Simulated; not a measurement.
# Amorphous Si2O: valence band and core levels, part 5 of 7

Wanted: XPS lines and valence band of amorphous Si2O, from a random start taken through short hot and cool dynamics.

DFT, PBEsol, plane-wave PAW, default files, scalar-relativistic.

So far. Step 5 (Dynamics at 300 K): Beyond half the shortest lattice vector, 4.1 Å, g(r) counts periodic images.

**6. Relaxation**

The quenched cell is relaxed to a local minimum.

The input, input.yaml:

```yaml
crystal:
  lattice:
    - [8.1669974226, 0.0, 0.0]
    - [0.0, 8.1669974226, 0.0]
    - [0.0, 0.0, 8.1669974226]
  atoms:
    - { symbol: Si, position: [1.0180471038, 0.6053118209, 0.7624339551] }
    - { symbol: Si, position: [0.2409237472, 0.6131622117, 0.370684038] }
    - { symbol: Si, position: [0.9524098745, 0.1957747678, 0.7121399978] }
    - { symbol: Si, position: [0.5569861473, 0.9971125649, 0.1139653929] }
    - { symbol: Si, position: [0.421608361, 0.862285063, 0.8312821644] }
    - { symbol: Si, position: [0.2156790033, 0.7691800397, 0.6278391317] }
    - { symbol: Si, position: [0.5955622462, 0.453364261, 0.3417944468] }
    - { symbol: Si, position: [1.0677535269, 0.5407647282, 0.0692670589] }
    - { symbol: Si, position: [0.1357903082, 0.3421162477, 0.8649399764] }
    - { symbol: Si, position: [0.083114532, 0.9981015782, 0.5380626884] }
    - { symbol: Si, position: [0.9019888933, 0.7702911721, 0.001789339] }
    - { symbol: Si, position: [0.8569113334, -0.0359573333, 0.2213845356] }
    - { symbol: Si, position: [0.1431839782, 1.069503328, 1.0316586151] }
    - { symbol: Si, position: [0.8728576127, 0.5303705972, 0.5033077642] }
    - { symbol: Si, position: [0.5709562179, 0.9811755125, 0.4289567325] }
    - { symbol: Si, position: [0.293002541, 0.921519508, 0.2800102023] }
    - { symbol: Si, position: [0.6184532671, 0.6493686502, 0.028082003] }
    - { symbol: Si, position: [0.6136491291, 0.238849232, 0.532533144] }
    - { symbol: Si, position: [0.658802987, 0.8374518122, 0.6636937762] }
    - { symbol: Si, position: [0.7765135441, 1.0134598788, 0.8673942163] }
    - { symbol: O, position: [0.5788438534, 0.7828532077, 0.1827824092] }
    - { symbol: O, position: [0.8427263122, 0.3128063226, 0.5717124598] }
    - { symbol: O, position: [0.6134446646, 0.4754209817, 0.1436883221] }
    - { symbol: O, position: [0.4045013586, 0.4891712489, 0.3966721144] }
    - { symbol: O, position: [0.2361240698, 0.5947641197, 0.1572429267] }
    - { symbol: O, position: [-0.0334640263, 0.1193712356, 0.1369851693] }
    - { symbol: O, position: [0.9603974639, -0.1046543413, 0.3936819728] }
    - { symbol: O, position: [0.234004686, 0.0785521114, 0.4127041017] }
    - { symbol: O, position: [0.0404144864, 0.9075449194, 0.9084409551] }
    - { symbol: O, position: [1.0483597724, 0.5243621503, 0.3882780657] }
kpoints:
  mp_grid: { grid: [2, 2, 2] }
scf:
  occupations: { method: fermi_dirac, width: 0.03 }
  n_extra_bands: 23
hamiltonian:
  xc: pbesol
  pseudopotentials: { kind: paw }
output:
  forces: true
relax:
  f_tol: 0.05
  max_steps: 60
```

Command:

```bash
dft run input.yaml --threads 3 --pin off --max-ram 8192MiB --backend cpu --events-out ev --progress --plain --runs-dir out
```

Numbers of over 12 decimals in the logs are rounded to 6 here.

Log:

```text
[...]
Crystal: 30 atoms, lattice volume = 544.737 Å³
Basis set: ecut = 420 eV, 10779 PW (Γ), exchange–correlation on 120×120×120 points (8 copies of the dense FFT grid, shifted against one another)
Bands: 93, of which v1, the nominal top of the filled ones, is band 70 counted from 1 (69 counted from 0)
Symmetry: 1 space group operations
[...]
k-points: 8
[...]
SCF iter   1: F=—  HF=-18033.306737 eV  |F-HF|=—  |Δ(HF+E_count)|=         —  Δρ=9.43e-3  dr2=5.79e-1  ethr=1.77e-3  ⟨swp⟩=7.6  Hψ=3730  notcnv=0  defer=76
[...]
SCF iter   6: F=-18033.182139 eV  HF=-18033.182150 eV  |F-HF|=1.07e-5  |Δ(HF+E_count)|=   1.00e-5  Δρ=4.76e-5  dr2=1.66e-5  ethr=4.46e-8  ⟨swp⟩=3.0  Hψ=2916  notcnv=0
SCF 1 converged in 6 iterations: F = -18033.182139 eV  dr2 = 1.66e-5
[...]
relax step   1: F+E_penalty+E_count = -18033.18213886 eV  Δ(F+E_penalty+E_count) = +0.000e0 eV  max|allowed force component| = 1.733e0 eV/Å  Δτ_max = 0.0000 Å  (6 SCF iters, dr2 threshold 6.25e-5 eV, accepted)
[...]
SCF iter   6: F=-18034.414734 eV  HF=-18034.414742 eV  |F-HF|=7.20e-6  |Δ(HF+E_count)|=   3.83e-6  Δρ=3.16e-5  dr2=1.03e-5  ethr=5.68e-8  ⟨swp⟩=4.0  Hψ=2336  notcnv=0
SCF 2 converged in 6 iterations: F = -18034.414734 eV  dr2 = 1.03e-5
[...]
relax step   2: F+E_penalty+E_count = -18034.41473443 eV  Δ(F+E_penalty+E_count) = -1.233e0 eV  max|allowed force component| = 1.347e0 eV/Å  Δτ_max = 0.1948 Å  (6 SCF iters, dr2 threshold 1.00e-4 eV, accepted)
SCF iter   1: F=—  HF=-18035.280168 eV  |F-HF|=—  |Δ(HF+E_count)|=         —  Δρ=7.86e-3  dr2=3.54e-1  ethr=2.04e-3  ⟨swp⟩=4.0  Hψ=1826  notcnv=0  defer=121
[...]
SCF iter   6: F=-18035.207280 eV  HF=-18035.207286 eV  |F-HF|=6.09e-6  |Δ(HF+E_count)|=   4.17e-6  Δρ=3.79e-5  dr2=9.21e-6  ethr=5.49e-8  ⟨swp⟩=4.0  Hψ=2346  notcnv=0
SCF 3 converged in 6 iterations: F = -18035.207280 eV  dr2 = 9.21e-6
[...]
relax step   3: F+E_penalty+E_count = -18035.20727962 eV  Δ(F+E_penalty+E_count) = -7.925e-1 eV  max|allowed force component| = 9.220e-1 eV/Å  Δτ_max = 0.1909 Å  (6 SCF iters, dr2 threshold 1.00e-4 eV, accepted)
[... from here on, the SCF cycles and remarks between the steps are left out ...]
relax step   4: F+E_penalty+E_count = -18035.76394445 eV  Δ(F+E_penalty+E_count) = -5.567e-1 eV  max|allowed force component| = 7.163e-1 eV/Å  Δτ_max = 0.1912 Å  (6 SCF iters, dr2 threshold 1.00e-4 eV, accepted)
relax step   5: F+E_penalty+E_count = -18036.15962447 eV  Δ(F+E_penalty+E_count) = -3.957e-1 eV  max|allowed force component| = 6.847e-1 eV/Å  Δτ_max = 0.1966 Å  (6 SCF iters, dr2 threshold 1.00e-4 eV, accepted)
relax step   6: F+E_penalty+E_count = -18036.48411860 eV  Δ(F+E_penalty+E_count) = -3.245e-1 eV  max|allowed force component| = 4.144e-1 eV/Å  Δτ_max = 0.1918 Å  (6 SCF iters, dr2 threshold 1.00e-4 eV, accepted)
relax step   7: F+E_penalty+E_count = -18036.79432008 eV  Δ(F+E_penalty+E_count) = -3.102e-1 eV  max|allowed force component| = 3.211e-1 eV/Å  Δτ_max = 0.1951 Å  (6 SCF iters, dr2 threshold 6.29e-5 eV, accepted)
relax step   8: F+E_penalty+E_count = -18037.03327931 eV  Δ(F+E_penalty+E_count) = -2.390e-1 eV  max|allowed force component| = 3.327e-1 eV/Å  Δτ_max = 0.1950 Å  (7 SCF iters, dr2 threshold 3.78e-5 eV, accepted)
relax step   9: F+E_penalty+E_count = -18037.16332394 eV  Δ(F+E_penalty+E_count) = -1.300e-1 eV  max|allowed force component| = 3.568e-1 eV/Å  Δτ_max = 0.1949 Å  (7 SCF iters, dr2 threshold 6.64e-5 eV, accepted)
relax step  10: F+E_penalty+E_count = -18037.23868809 eV  Δ(F+E_penalty+E_count) = -7.536e-2 eV  max|allowed force component| = 2.912e-1 eV/Å  Δτ_max = 0.1610 Å  (7 SCF iters, dr2 threshold 1.00e-4 eV, accepted)
relax step  11: F+E_penalty+E_count = -18037.30963174 eV  Δ(F+E_penalty+E_count) = -7.094e-2 eV  max|allowed force component| = 3.390e-1 eV/Å  Δτ_max = 0.1572 Å  (7 SCF iters, dr2 threshold 5.65e-5 eV, accepted)
relax step  12: F+E_penalty+E_count = -18037.37107926 eV  Δ(F+E_penalty+E_count) = -6.145e-2 eV  max|allowed force component| = 3.315e-1 eV/Å  Δτ_max = 0.1660 Å  (6 SCF iters, dr2 threshold 7.65e-5 eV, accepted)
relax step  13: F+E_penalty+E_count = -18037.43984742 eV  Δ(F+E_penalty+E_count) = -6.877e-2 eV  max|allowed force component| = 2.951e-1 eV/Å  Δτ_max = 0.0993 Å  (5 SCF iters, dr2 threshold 1.00e-4 eV, accepted)
relax step  14: F+E_penalty+E_count = -18037.48497238 eV  Δ(F+E_penalty+E_count) = -4.512e-2 eV  max|allowed force component| = 5.926e-1 eV/Å  Δτ_max = 0.2000 Å  (6 SCF iters, dr2 threshold 6.90e-5 eV, accepted)
relax step  15: F+E_penalty+E_count = -18037.58190616 eV  Δ(F+E_penalty+E_count) = -9.693e-2 eV  max|allowed force component| = 5.836e-1 eV/Å  Δτ_max = 0.0963 Å  (5 SCF iters, dr2 threshold 1.00e-4 eV, accepted)
relax step  16: F+E_penalty+E_count = -18037.78440217 eV  Δ(F+E_penalty+E_count) = -2.025e-1 eV  max|allowed force component| = 7.824e-1 eV/Å  Δτ_max = 0.1997 Å  (6 SCF iters, dr2 threshold 1.00e-4 eV, accepted)
relax step  17: F+E_penalty+E_count = -18037.95815631 eV  Δ(F+E_penalty+E_count) = -1.738e-1 eV  max|allowed force component| = 1.139e0 eV/Å  Δτ_max = 0.1935 Å  (7 SCF iters, dr2 threshold 1.00e-4 eV, accepted)
relax step  18: F+E_penalty+E_count = -18038.30898323 eV  Δ(F+E_penalty+E_count) = -3.508e-1 eV  max|allowed force component| = 6.063e-1 eV/Å  Δτ_max = 0.2000 Å  (6 SCF iters, dr2 threshold 1.00e-4 eV, accepted)
relax step  19: F+E_penalty+E_count = -18038.41586226 eV  Δ(F+E_penalty+E_count) = -1.069e-1 eV  max|allowed force component| = 8.864e-1 eV/Å  Δτ_max = 0.1916 Å  (6 SCF iters, dr2 threshold 1.00e-4 eV, accepted)
relax step  20: F+E_penalty+E_count = -18038.46438609 eV  Δ(F+E_penalty+E_count) = -4.852e-2 eV  max|allowed force component| = 3.751e-1 eV/Å  Δτ_max = 0.2000 Å  (6 SCF iters, dr2 threshold 1.00e-4 eV, accepted)
relax step  21: F+E_penalty+E_count = -18038.50593025 eV  Δ(F+E_penalty+E_count) = -4.154e-2 eV  max|allowed force component| = 1.726e-1 eV/Å  Δτ_max = 0.0669 Å  (6 SCF iters, dr2 threshold 2.52e-5 eV, accepted)
relax step  22: F+E_penalty+E_count = -18038.42357980 eV  Δ(F+E_penalty+E_count) = +8.235e-2 eV  max|allowed force component| = 4.224e-1 eV/Å  Δτ_max = 0.1741 Å  (7 SCF iters, dr2 threshold 5.34e-6 eV, rejected (line search))
relax step  23: F+E_penalty+E_count = -18038.51575425 eV  Δ(F+E_penalty+E_count) = -9.824e-3 eV  max|allowed force component| = 6.205e-2 eV/Å  Δτ_max = 0.0448 Å  (9 SCF iters, accepted)
relax step  24: F+E_penalty+E_count = -18038.50927517 eV  Δ(F+E_penalty+E_count) = +6.479e-3 eV  max|allowed force component| = 1.628e-1 eV/Å  Δτ_max = 0.1000 Å  (8 SCF iters, rejected (line search))
SCF iter   1: F=—  HF=-18038.525047 eV  |F-HF|=—  |Δ(HF+E_count)|=         —  Δρ=2.54e-3  dr2=4.03e-2  ethr=3.11e-4  ⟨swp⟩=3.1  Hψ=1616  notcnv=0  defer=121
[...]
SCF iter   7: F=-18038.518152 eV  HF=-18038.518152 eV  |F-HF|=3.39e-8  |Δ(HF+E_count)|=   1.37e-7  Δρ=3.70e-6  dr2=8.23e-8  ethr=7.14e-11  ⟨swp⟩=3.0  Hψ=2974  notcnv=0
SCF 25 converged in 7 iterations: F = -18038.518152 eV  dr2 = 8.23e-8
relax step  25: F+E_penalty+E_count = -18038.51815182 eV  Δ(F+E_penalty+E_count) = -2.398e-3 eV  max|allowed force component| = 4.071e-2 eV/Å  Δτ_max = 0.0371 Å  (7 SCF iters, accepted)
SCF converged after 7 iterations
Free energy (F): -18038.518152 eV
[...]
Internal energy: -18038.500543 eV  (E = F + TS)
E sigma→0 (E₀):  -18038.509347 eV
Entropy (-TS):   -0.017609 eV (-0.587 meV/atom)
Fermi energy:    5.025759 eV
[...]
--- Forces (eV/Å), atoms counted from 1 ---
  atom   1  Si    -0.00100596    -0.00165622     0.00030737
  atom   2  Si    -0.01915654    -0.02013086    -0.00987205
  atom   3  Si    -0.00559928    -0.00059489    -0.00685396
  atom   4  Si     0.02295254     0.00055069     0.01386322
  atom   5  Si     0.00202878    -0.00493694     0.00561971
  atom   6  Si    -0.00436648    -0.00278660    -0.00998780
  atom   7  Si     0.00527475    -0.01788459    -0.00186387
  atom   8  Si     0.00022748     0.00376924     0.00173262
  atom   9  Si     0.00577252     0.00288700    -0.00053643
  atom  10  Si    -0.01406293    -0.00584548     0.00197642
  atom  11  Si     0.01203527     0.00194692     0.01734161
  atom  12  Si     0.01352465     0.00120417    -0.01373863
  atom  13  Si    -0.00677102    -0.00112213     0.00784179
  atom  14  Si    -0.00300941     0.02052326    -0.01109672
  atom  15  Si    -0.00094413     0.00485277    -0.00239715
  atom  16  Si    -0.00737537     0.01355647    -0.00450864
  atom  17  Si     0.00995964     0.01311850     0.02126976
  atom  18  Si    -0.00946079    -0.00881259     0.00560646
  atom  19  Si    -0.00208944     0.00157628     0.01550688
  atom  20  Si     0.00150561     0.00334086    -0.01019443
  atom  21  O     -0.04071417     0.01396175    -0.01757269
  atom  22  O      0.00844003    -0.00790729     0.00829782
  atom  23  O      0.00299776    -0.01316915    -0.02418507
  atom  24  O      0.00943640     0.01809532     0.01791714
  atom  25  O     -0.00182222     0.00579508     0.00787798
  atom  26  O     -0.01201650    -0.00946566     0.00704301
  atom  27  O      0.01137129     0.01515058     0.00617003
  atom  28  O      0.00770142    -0.01129757    -0.00901494
  atom  29  O      0.00324354    -0.00696425    -0.01261673
  atom  30  O      0.01181605    -0.00774584    -0.00396121
  max |Σ_I F_I| component: 1.07e-4 eV/Å
--- Relaxed structure (25 steps of the walk, 23 accepted, 0 SCFs on fresh bases) ---
  F+E_penalty+E_count = -18038.51815182 eV   max|allowed force component| = 4.071e-2 eV/Å
  atoms:
    - { symbol: Si, position: [1.005929, 0.572567, 0.768018] }
    - { symbol: Si, position: [0.292796, 0.696513, 0.364843] }
    - { symbol: Si, position: [0.925247, 0.174970, 0.736448] }
    - { symbol: Si, position: [0.447054, 0.957787, -0.063811] }
    - { symbol: Si, position: [0.461417, 0.720993, 0.767383] }
    - { symbol: Si, position: [0.203651, 0.723831, 0.640931] }
    - { symbol: Si, position: [0.622872, 0.497090, 0.362967] }
    - { symbol: Si, position: [1.041864, 0.525419, 0.157615] }
    - { symbol: Si, position: [0.076212, 0.327581, 0.932283] }
    - { symbol: Si, position: [0.093208, 0.982806, 0.573640] }
    - { symbol: Si, position: [0.927234, 0.752696, 0.016604] }
    - { symbol: Si, position: [0.879806, -0.052923, 0.251179] }
    - { symbol: Si, position: [0.159296, 1.056438, 1.057325] }
    - { symbol: Si, position: [0.873933, 0.506174, 0.516066] }
    - { symbol: Si, position: [0.615171, 0.990486, 0.365604] }
    - { symbol: Si, position: [0.329356, 0.982747, 0.308302] }
    - { symbol: Si, position: [0.634479, 0.683280, 0.018323] }
    - { symbol: Si, position: [0.635384, 0.230150, 0.520845] }
    - { symbol: Si, position: [0.668046, 0.817548, 0.598414] }
    - { symbol: Si, position: [0.661552, 1.059806, 0.763941] }
    - { symbol: O, position: [0.535955, 0.848084, 0.097330] }
    - { symbol: O, position: [0.843029, 0.297416, 0.569710] }
    - { symbol: O, position: [0.645243, 0.536140, 0.163776] }
    - { symbol: O, position: [0.457125, 0.589428, 0.414182] }
    - { symbol: O, position: [0.227932, 0.596486, 0.200307] }
    - { symbol: O, position: [-0.00764216, 0.101328, 0.179101] }
    - { symbol: O, position: [0.970290, -0.097840, 0.429566] }
    - { symbol: O, position: [0.239825, 0.079339, 0.469396] }
    - { symbol: O, position: [0.073234, 0.894892, 0.957234] }
    - { symbol: O, position: [0.980050, 0.482168, 0.345885] }
```

Wall time 2.2 min (3 threads of Intel Xeon at 2.80GHz (Skylake/Cascade Lake), shared host); peak memory 1.3 GiB.

Relaxation path (22 of 25):

| step | energy less that of the first step (eV) | largest force component (eV/Å) |
| --- | --- | --- |
| 1 | 0.0000 | 1.7330 |
| 2 | -1.2326 | 1.3465 |
| 3 | -2.0251 | 0.9220 |
| 4 | -2.5818 | 0.7163 |
| 6 | -3.3020 | 0.4144 |
| 7 | -3.6122 | 0.3211 |
| 8 | -3.8511 | 0.3327 |
| 9 | -3.9812 | 0.3568 |
| 10 | -4.0565 | 0.2912 |
| 11 | -4.1275 | 0.3389 |
| 12 | -4.1889 | 0.3315 |
| 14 | -4.3028 | 0.5926 |
| 15 | -4.3998 | 0.5836 |
| 16 | -4.6023 | 0.7824 |
| 17 | -4.7760 | 1.1391 |
| 18 | -5.1268 | 0.6063 |
| 19 | -5.2337 | 0.8864 |
| 20 | -5.2822 | 0.3751 |
| 22 | -5.2414 | 0.4224 |
| 23 | -5.3336 | 0.0621 |
| 24 | -5.3271 | 0.1628 |
| 25 | -5.3360 | 0.0407 |

Relaxation steps 22, 24 were tried and not accepted.

The atoms that moved most (Å):

| atom | dx | dy | dz | length |
| --- | --- | --- | --- | --- |
| Si4 | -0.898 | -0.321 | -1.452 | 1.737 |
| Si20 | -0.939 | 0.379 | -0.845 | 1.319 |
| Si5 | 0.325 | -1.154 | -0.522 | 1.308 |
| O21 | -0.350 | 0.533 | -0.698 | 0.945 |
| O24 | 0.430 | 0.819 | 0.143 | 0.936 |
| Si2 | 0.424 | 0.681 | -0.048 | 0.803 |
| Si8 | -0.211 | -0.125 | 0.722 | 0.762 |
| Si9 | -0.487 | -0.119 | 0.550 | 0.744 |

This step gave:

- free energy: -18038.5182 eV
- energy at zero smearing: -18038.5093 eV
- smearing term TS: 0.01761 eV
- Fermi energy: 5.026 eV

The relaxation ends 178 meV an atom lower, with a largest force component of 0.041 eV/Å.

(Part 5 of 7 ends here.)

[Logs are printed without paths, hosts, clocks, repeated set-up lines and the standing remarks that a program may print on its own settings, such as how far it seeks lower states.]

[Hosts, paths, dates, database ids (printed as entryN), source tags and the programs' standing remarks are cut or masked in the printed files.]

[Maps of the electrostatic potential energy from the program leave out the sawtooth potential of an applied field or a dipole correction, so their vacuum need not be flat; work functions include it.]
